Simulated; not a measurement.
```json
{"subject": "HfSi (model cell, started as NiAs type): relaxing the cell for a phonon run", "lattice_ang": [[3.7389, 0.0, 0.0], [-1.8695, 3.238, -0.0], [0.0, -0.0, 6.6494]], "atoms": [["Hf", 1.0, 1.0, 1.0], ["Hf", 1.0, 1.0, 0.5], ["Si", 0.3333, 0.6667, 0.25], ["Si", 0.6667, 0.3333, 0.75]], "method": "DFT PBE, scalar-relativistic, plane waves, PAW", "program": "unnamed code", "settings_of_one_run": "cutoff 420 eV, 12×12×6 k-mesh, Methfessel-Paxton occupations, smearing width 0.15 eV", "cost": "4 runs, 40 s in all on 4 threads of Arm Neoverse V1, shared host (the runs of this entry)", "notes": "The structure was built from a prototype and need not be the compound’s stable phase. Spin-orbit coupling is left out, which can matter for the heavy elements here. The starting cell was built on a prototype and not taken from a measurement, so the phase need not exist.", "results": {"space_group_after_relaxation_within_0p01_a": "P6_3/mmc", "lattice_constant_a": "3.739 Å", "lattice_constant_b": "3.739 Å", "lattice_constant_c": "6.649 Å", "volume_per_atom": "20.1 Å³"}}
```

[Logs are printed without paths, hosts, clocks, repeated set-up lines and the standing remarks that a program may print on its own settings, such as how far it seeks lower states.]

[Hosts, paths, dates, database ids (printed as entryN), source tags and the programs' standing remarks are cut or masked in the printed files.]
